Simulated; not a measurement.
# SnS2 (1T monolayer): the gap up the ladder of methods

What gap does each level of theory give for SnS2 (1T monolayer), and in what time?

Main program and level: unnamed code; density functionals, hybrids and G0W0, plane waves, PAW.

## 1. Starting point

The cell holds 3 atoms: 1 Sn and 2 S. Its edges and angles: a = 3.667 Å, b = 3.667 Å, c = 29.100 Å, α = 90.0°, β = 90.0°, γ = 120.0°. Vacuum lies along c.

The structure was relaxed with PBE-D3(BJ). At the settings of the band run the largest force is still 0.07 eV/Å. The runs that relaxed it are not among those shown. The Coulomb interaction is cut off across the vacuum.

The logs state that the PAW files were generated under PBE.

## 2. PBE on the 6×6×1 mesh

Levels along a band path and on the mesh show where this functional puts the band edges.

This step: DFT, PBE, plane waves, PAW; PAW set soft_1.

Input file input.yaml:

```yaml
crystal:
  lattice:
    - [3.6665370503, 0.0, 0.0]
    - [-1.8332685251, 3.1753142295, 0.0]
    - [0.0, 0.0, 29.1]
  atoms:
    - { symbol: Sn, position: [0.0, 0.0, 0.5] }
    - { symbol: S, position: [0.3333333333, 0.6666666667, 0.5509605656] }
    - { symbol: S, position: [0.6666666667, 0.3333333333, 0.4490394344] }
  periodic: [true, true, false]
kpoints:
  mp_grid: { grid: [6, 6, 1] }
  band_path:
    path:
      - [0, 0, 0]
      - [0.5, 0, 0]
      - [0.3333333333333, 0.3333333333333, 0]
      - [0, 0, 0]
    npoints: 10
hamiltonian:
  xc: pbe
  pseudopotentials: { kind: paw, paw: { folder: soft_1 } }
scf:
  occupations: { method: fermi_dirac, width: 0.02 }
  n_extra_bands: 5
output:
  eigenvalues: true
  forces: true
  stress: true
  write_density: true
  write_potential: true
  elf: true
  volumetric_format: npy
```

Launch:

```console
dft run input.yaml --threads 3 --pin off --max-ram 92160MiB --backend cuda --events-out ev --progress --plain --runs-dir out --devices 1 --max-vram 13GiB
```

Numbers of over 12 decimals in the logs are rounded to 6 here.

What it wrote:

```text
scf.n_extra_bands = 5 over 13 filled bands (N_el = 26.0): the run solves 18 bands
GPUs: using 1 of 1 available (devices: 1).
Engine: dft, x86_64-unknown-linux-gnu
Pseudopotentials: kind: paw
Pseudopotential: Sn, paw, valence charge 14, recommended cutoff 420 eV (normal), soft_1/Sn.paw
Pseudopotential: S, paw, valence charge 6, recommended cutoff 420 eV (normal), soft_1/S.paw
Functional definition: PBE
  parameter kappa = 0.804
  parameter beta = 0.066725
  exchange = pbe_x(kappa = kappa, mu = beta*pi^2/3)
  correlation = pbe_c(beta = beta)
device memory: the entry about to start is reckoned to put 3.1 GiB on a device that reports 36.3 GiB free (of which the cap on the GPU budget leaves the run 13.0 GiB)
GPU FFT provider: cuFFT
GPU libraries: cuBLAS 13.8.2, cuFFT 12.4.0, cuSOLVER 12.3.4
Crystal: 3 atoms, lattice volume = 338.794 Å³
Basis set: ecut = 420 eV, 6577 PW (Γ), exchange–correlation on 50×50×400 points (8 copies of the dense FFT grid, shifted against one another)
Bands: 18, of which v1, the nominal top of the filled ones, is band 13 counted from 1 (12 counted from 0)
Symmetry: 12 space group operations
Space group: P-3m1 (ITA 164), of the structure as read, at distance tolerance 7.0e-5 Å
k-points: 7 of 36
Non-local potential: Sn, projectors of the file, l = 0: 2, l = 1: 2, l = 2: 2, l = 3: 1
Non-local potential: S, projectors of the file, l = 0: 2, l = 1: 2, l = 2: 1
PAW form: soft (Blöchl's): semilocal exchange-correlation on the pseudo side does not see the compensation charge
PAW one-centre angular grid: Sn, 590 points (default); XC on 64 Gauss nodes
PAW one-centre angular grid: S, 110 points (default); XC on 64 Gauss nodes
Initial density: superposition of atomic densities (neutral atoms: chi_scale 0, normalization atom)
Initial wavefunctions: pseudopotential atomic-orbital guess
GPU buffer pool allocated for 125000 grid points (all kernels)
GPU transforms: local potential and band sums: pruned to the plane-wave sphere, on 25×25×200
Functional: x = pbe(κ = 0.804, μ = 0.219515), c = pbe(β = 0.066725)
SCF iter   1: F=—  HF=-7830.067152 eV  |F-HF|=—  |Δ(HF+E_count)|=         —  Δρ=1.83e-2  dr2=1.80e0  ethr=3.10e-3  ⟨swp⟩=16.4  Hψ=1367  notcnv=0
preconditioner: auto → none  [insulator: Δε(μ)=2.060 eV  Ē_g=16.016 eV  σ=0.020 eV  W_gap=1.00  n_scr=16 (ndim 8)  ℏωp=10.3 eV  f_vac=0.760  D(μ)=0.00/eV (n_scr^D=0)  ε∞_Penn≈1.4]
SCF iter   2: F=—  HF=-7829.625670 eV  |F-HF|=—  |Δ(HF+E_count)|=   4.41e-1  Δρ=8.55e-3  dr2=3.87e-1  ethr=3.10e-3  ⟨swp⟩=4.9  Hψ=407  notcnv=0  defer=7
SCF iter   3: F=—  HF=-7829.548826 eV  |F-HF|=—  |Δ(HF+E_count)|=   7.68e-2  Δρ=4.37e-3  dr2=6.54e-2  ethr=1.49e-3  ⟨swp⟩=4.3  Hψ=276  notcnv=0  defer=7
SCF iter   4: F=—  HF=-7829.542912 eV  |F-HF|=—  |Δ(HF+E_count)|=   5.91e-3  Δρ=1.79e-3  dr2=7.50e-3  ethr=2.52e-4  ⟨swp⟩=3.9  Hψ=292  notcnv=0  defer=7
SCF iter   5: F=—  HF=-7829.543066 eV  |F-HF|=—  |Δ(HF+E_count)|=   1.54e-4  Δρ=3.29e-4  dr2=2.52e-4  ethr=2.89e-5  ⟨swp⟩=3.9  Hψ=241  notcnv=0  defer=7
SCF iter   6: F=—  HF=-7829.543145 eV  |F-HF|=—  |Δ(HF+E_count)|=   7.84e-5  Δρ=5.62e-5  dr2=8.03e-6  ethr=9.70e-7  ⟨swp⟩=2.6  Hψ=240  notcnv=0  defer=7
SCF iter   7: F=—  HF=-7829.543230 eV  |F-HF|=—  |Δ(HF+E_count)|=   8.57e-5  Δρ=2.67e-5  dr2=2.01e-6  ethr=3.09e-8  ⟨swp⟩=3.1  Hψ=298  notcnv=0  defer=7
SCF iter   8: F=—  HF=-7829.543229 eV  |F-HF|=—  |Δ(HF+E_count)|=   9.28e-7  Δρ=1.00e-5  dr2=2.37e-7  ethr=7.73e-9  ⟨swp⟩=2.1  Hψ=213  notcnv=0  defer=7
SCF iter   9: F=-7829.543229 eV  HF=-7829.543229 eV  |F-HF|=1.13e-8  |Δ(HF+E_count)|=   1.48e-7  Δρ=1.84e-6  dr2=1.18e-8  ethr=3.85e-10  ⟨swp⟩=27.0  Hψ=1583  notcnv=0
SCF 1 converged in 9 iterations: F = -7829.543229 eV  dr2 = 1.18e-8
[...]
device memory: the entry about to start is reckoned to put 1.9 GiB on a device that reports 36.2 GiB free (of which the cap on the GPU budget leaves the run 13.0 GiB)
NSCF: frozen V_eff on 31 k-points, pencils in batches of 32, up to order 80
SCF converged after 9 iterations
Free energy (F): -7829.543229 eV
Harris-Foulkes:  -7829.543229 eV  (|F-HF|=1.13e-8)
Internal energy: -7829.543229 eV  (E = F + TS)
E sigma→0 (E₀):  -7829.543229 eV
Fermi energy:    -5.975205 eV
--- Per-component energies (eV) ---
  E_band       = -458.769970
  E_kinetic    = 378.613472
  E_local      = -32661.793374  (includes V_loc(G=0)·N_el)
  E_nonlocal   = 214.308076
  E_hartree    = 16100.178919
  E_xc         = -302.105585
  E_vxc        = -243.762994  (∫ρ·V_xc dr)
  E_paw        = -5589.121943  (= ΣΔE_a)
  E_vpaw       = -346.504164  (= ΣTr[D̂ρ^β])
  E_aug_tail   = 0.000294  (compensation charges beyond the density's cutoff)
  E_ewald      = 14030.376912
  E_smearing   = -0.000000  (= −TS)
  E_closure    = 0.000000  (closes the sum)
  Σ components = -7829.543229   (vs F -7829.543229, Δ=0.00e0)
--- Forces (eV/Å), atoms counted from 1 ---
  atom   1  Sn     0.00000000     0.00000000     0.00000000
  atom   2  S     -0.00000000     0.00000000     0.07439745
  atom   3  S      0.00000000    -0.00000000    -0.07439745
  max |Σ_I F_I| component: 9.25e-18 eV/Å
--- 2D stress c σ (N/m, compression-positive) ---
        1.025013      -0.000000       0.000000
        0.000000       1.025013       0.000000
        0.000000       0.000000       0.000000
  P = ½ c Tr σ = 1.0250 N/m
--- Band table (eV; the first three rows and the last of 7) ---
  k-point 0: bands = [... 9 lower, -7.2344, -7.2344, -6.8573, -6.8573, -4.3410, -2.9108, -1.3066, -1.3066, ... 1 higher]
  k-point 1: bands = [... 9 lower, -7.8802, -7.8319, -7.4902, -6.7703, -3.8201, -2.0745, -1.1092 (-1.1092°), -0.7317, ... 1 higher]
  k-point 2: bands = [... 9 lower, -8.7780, -8.6638, -7.2880, -6.9260, -4.6829, -1.8232, -0.5615, -0.1577, ... 1 higher]
  k-point 6: bands = [... 9 lower, -10.2947, -9.8863, -7.4117, -7.4117, -4.1042, -0.6363, -0.6363, 0.7779, ... 1 higher]
  ° read free of the cell's end (the report's vacuum.weakly_bound_levels)
```

Elapsed: 9.3 s, on 1 × NVIDIA H100 80GB HBM3 (shared by 6 runs) with 3 threads of AMD EPYC 7R13 (Zen 3), shared host; peak memory 1 GiB.

The column dr2 measures how far the density is from self-consistency, as an energy; F and HF (Harris–Foulkes) agree once it is small.

This step gave:

```yaml
filled_bands: 13
gap: 1.572 eV
valence_top_at: k = (0.150, 0.000, 0.000)
conduction_bottom_at: M
least_direct_gap: 1.831 eV
cell_height: 29.10 Å
thickness_between_outer_atoms: 2.966 Å
ionisation_potential_top_face: 6.766 eV
electron_affinity_top_face: 5.194 eV
```

Over mesh and path the gap is 1.572 eV, from k = (0.150, 0.000, 0.000) to k = (0.500, 0.000, 0.000). The least direct gap found is 1.831 eV, at k = (0.500, 0.000, 0.000). On the 6×6×1 mesh alone the same run gives 1.576 eV, so that mesh misses an edge of PBE: 1.576 − 1.572 = +0.004 eV.

## 3. PBE+SOC on the 6×6×1 mesh

This run has two-component orbitals with spin-orbit coupling.

This step: DFT, PBE with spin-orbit coupling, plane waves, PAW; PAW set soft_1.

Input file input.yaml:

```yaml
crystal:
  lattice:
    - [3.6665370503, 0.0, 0.0]
    - [-1.8332685251, 3.1753142295, 0.0]
    - [0.0, 0.0, 29.1]
  atoms:
    - { symbol: Sn, position: [0.0, 0.0, 0.5] }
    - { symbol: S, position: [0.3333333333, 0.6666666667, 0.5509605656] }
    - { symbol: S, position: [0.6666666667, 0.3333333333, 0.4490394344] }
  periodic: [true, true, false]
kpoints:
  mp_grid: { grid: [6, 6, 1] }
  band_path:
    path:
      - [0.0, 0.0, 0.0]
      - [0.5, 0.0, 0.0]
      - [0.3333333333, 0.3333333333, 0.0]
      - [0.15, 0.0, 0.0]
    npoints: 1
hamiltonian:
  xc: pbe
  pseudopotentials: { kind: paw_fr, paw: { folder: soft_1 } }
scf:
  occupations: { method: fixed }
  n_extra_bands: 10
magnetization:
  noncollinear: true
  spin_orbit: true
output:
  eigenvalues: true
  forces: true
  stress: true
```

What it wrote:

```text
[...]
GPUs: using 1 of 1 available (devices: 1).
[...]
non-collinear run that drives no moment, with spin-orbit: no starting moment large enough to seed its density (crystal.atoms[].spin), no starting occupations that ask for one, no magnetisation constraint and no magnetic field, so the semilocal B_xc is pinned to zero
[...]
GPU FFT provider: cuFFT
GPU libraries: cuBLAS 13.8.2, cuFFT 12.4.0, cuSOLVER 12.3.4
Crystal: 3 atoms, lattice volume = 338.794 Å³
Basis set: ecut = 420 eV, 6577 PW (Γ), exchange–correlation on 50×50×400 points (8 copies of the dense FFT grid, shifted against one another)
Bands: 36, of which v1, the nominal top of the filled ones, is band 26 counted from 1 (25 counted from 0)
Symmetry: 12 space group operations + 12 with time reversal
[...]
k-points: 7 of 36
[...]
--- Forces (eV/Å), atoms counted from 1 ---
  atom   1  Sn    -0.00000000     0.00000000     0.00000000
  atom   2  S     -0.00000000     0.00000000     0.07074447
  atom   3  S      0.00000000    -0.00000000    -0.07074447
  max |Σ_I F_I| component: 2.78e-17 eV/Å
--- 2D stress c σ (N/m, compression-positive) ---
        1.005103      -0.000000       0.000000
        0.000000       1.005103       0.000000
        0.000000       0.000000       0.000000
  P = ½ c Tr σ = 1.0051 N/m
--- Band table (eV; the first three rows and the last of 7) ---
  k-point 0: bands = [... 22 lower, -6.8789, -6.8789, -6.8327, -6.8327, -4.3358, -4.3358, -2.9497, -2.9497, ... 6 higher]
  k-point 1: bands = [... 22 lower, -7.4856, -7.4856, -6.7680, -6.7680, -3.8177, -3.8177, -2.1183, -2.1183, ... 6 higher]
  k-point 2: bands = [... 22 lower, -7.2883, -7.2883, -6.9233, -6.9233, -4.6797, -4.6797, -1.8446, -1.8446, ... 6 higher]
  k-point 6: bands = [... 22 lower, -7.4162, -7.4162, -7.4055, -7.4055, -4.1000, -4.1000, -0.7568, -0.7568, ... 6 higher]
  ° read free of the cell's end (the report's vacuum.weakly_bound_levels)
[key lines of the parts left out:]
SCF converged after 8 iterations
Magnetization: |M| = 0.0000 μB,  M = (+0.0000, +0.0000, +0.0000) μB
Free energy (F): -7831.690045 eV
Fermi energy:    -6.767970 eV
```

Run time: 11 s. Hardware: 1 × NVIDIA H100 80GB HBM3 (shared by 6 runs) with 3 threads; peak memory 0.99 GiB; 7.8 s of CPU time.

Numbers from this step:

```yaml
gap: 1.575 eV
valence_top_at: k = (0.150, 0.000, 0.000)
conduction_bottom_at: M
least_direct_gap: 1.833 eV
cell_height: 29.10 Å
thickness_between_outer_atoms: 2.966 Å
ionisation_potential_top_face: 6.763 eV
electron_affinity_top_face: 5.189 eV
```

Over mesh and listed points the gap is 1.575 eV, from k = (0.150, 0.000, 0.000) to k = (0.500, 0.000, 0.000). The least direct gap found is 1.833 eV, at k = (0.500, 0.000, 0.000). On the 6×6×1 mesh alone the same run gives 1.579 eV, so that mesh misses an edge of PBE+SOC: 1.579 − 1.575 = +0.004 eV. PBE+SOC against PBE: 1.575 − 1.572 = +0.003 eV, with the same mesh, set of files (read in its fully relativistic form for the spin-orbit run) and cutoff, and both edges at the same k points. The spin-orbit run sees mesh and listed points alone, so its gap is an upper bound: the coupling can move an edge off these points, and the change over the zone, its sign included where it is small, is not known.

## 4. HSE06 on the 6×6×1 mesh

HSE06 mixes in a quarter of exact exchange at short range.

This step: DFT, HSE06, plane waves, PAW; PAW set soft_1.

input.yaml, the sections that differ from step 3:

```yaml
hamiltonian:
  xc: hse06
  pseudopotentials: { kind: paw, paw: { folder: soft_1 } }
scf:
  occupations: { method: fixed }
  n_extra_bands: 5
output:
  eigenvalues: true
# crystal, kpoints: as in step 3
# magnetization: removed
```

What it wrote:

```text
[...]
GPUs: using 1 of 1 available (devices: 1).
[...]
davidson cushion auto → on  (no smearing: the cushion is to keep the highest requested band from converging to the state above it; pin scf.eigensolver.cushion to override)
[...]
GPU FFT provider: cuFFT
GPU libraries: cuBLAS 13.8.2, cuFFT 12.4.0, cuSOLVER 12.3.4
Crystal: 3 atoms, lattice volume = 338.794 Å³
Basis set: ecut = 420 eV, 6577 PW (Γ)
[...]
k-point 0: bands = [... 9 lower, -7.9230, -7.9230, -7.4893, -7.4893, -4.0523, -2.6133, -0.8663, -0.8663, ... 1 higher]
  k-point 1: bands = [... 9 lower, -8.6238, -8.5444, -8.2439, -7.3948, -3.5036, -1.7225, -0.7153, -0.2333, ... 1 higher]
  k-point 2: bands = [... 9 lower, -9.6318, -9.4819, -8.0297, -7.5677, -4.4461, -1.4522, -0.1910, 0.3969, ... 1 higher]
  k-point 6: bands = [... 9 lower, -11.2777, -10.8180, -8.1412, -8.1412, -3.7970, -0.1801, -0.1801, 1.4286, ... 1 higher]
  the weakly bound empty levels are not read free of the cell's end (exact_exchange)
[key lines of the parts left out:]
Free energy (F): -7834.751897 eV
Fermi energy:    -7.394788 eV
```

Wall time 24 s (1 × NVIDIA H100 80GB HBM3 (shared by 6 runs) with 3 threads); peak memory 1.2 GiB.

This step gave:

```
gap                             : 2.392 eV
valence top at                  : k = (0.150, 0.000, 0.000)
conduction bottom at            : M
least direct gap                : 2.681 eV
ionisation potential (top face) : 7.390 eV
electron affinity (top face)    : 4.998 eV
exact-exchange fraction         : 0.25
```

Over mesh and listed points the gap is 2.392 eV, from k = (0.150, 0.000, 0.000) to k = (0.500, 0.000, 0.000). The least direct gap found is 2.681 eV, at k = (0.500, 0.000, 0.000). On the 6×6×1 mesh alone the same run gives 2.397 eV, so that mesh misses an edge of HSE06: 2.397 − 2.392 = +0.005 eV. HSE06 against PBE: 2.392 − 1.572 = +0.820 eV, with the same mesh, files and cutoff, and both edges at the same k points.

(Continued in part 2 of 2.)

[Paths, hosts, dates, memory and timing lines, banners, echoed tables and standing remarks are left out of the program output.]

[Logs are printed without paths, hosts, clocks, repeated set-up lines and the standing remarks that a program may print on its own settings, such as how far it seeks lower states.]

[Runs of the session that timed out or met a known fault of the program may be left out.]

[Cells called generated may have been cut or substituted from an entry of the Crystallography Open Database or the Materials Project.]

[Hosts, paths, dates, database ids (printed as entryN), source tags and the programs' standing remarks are cut or masked in the printed files.]
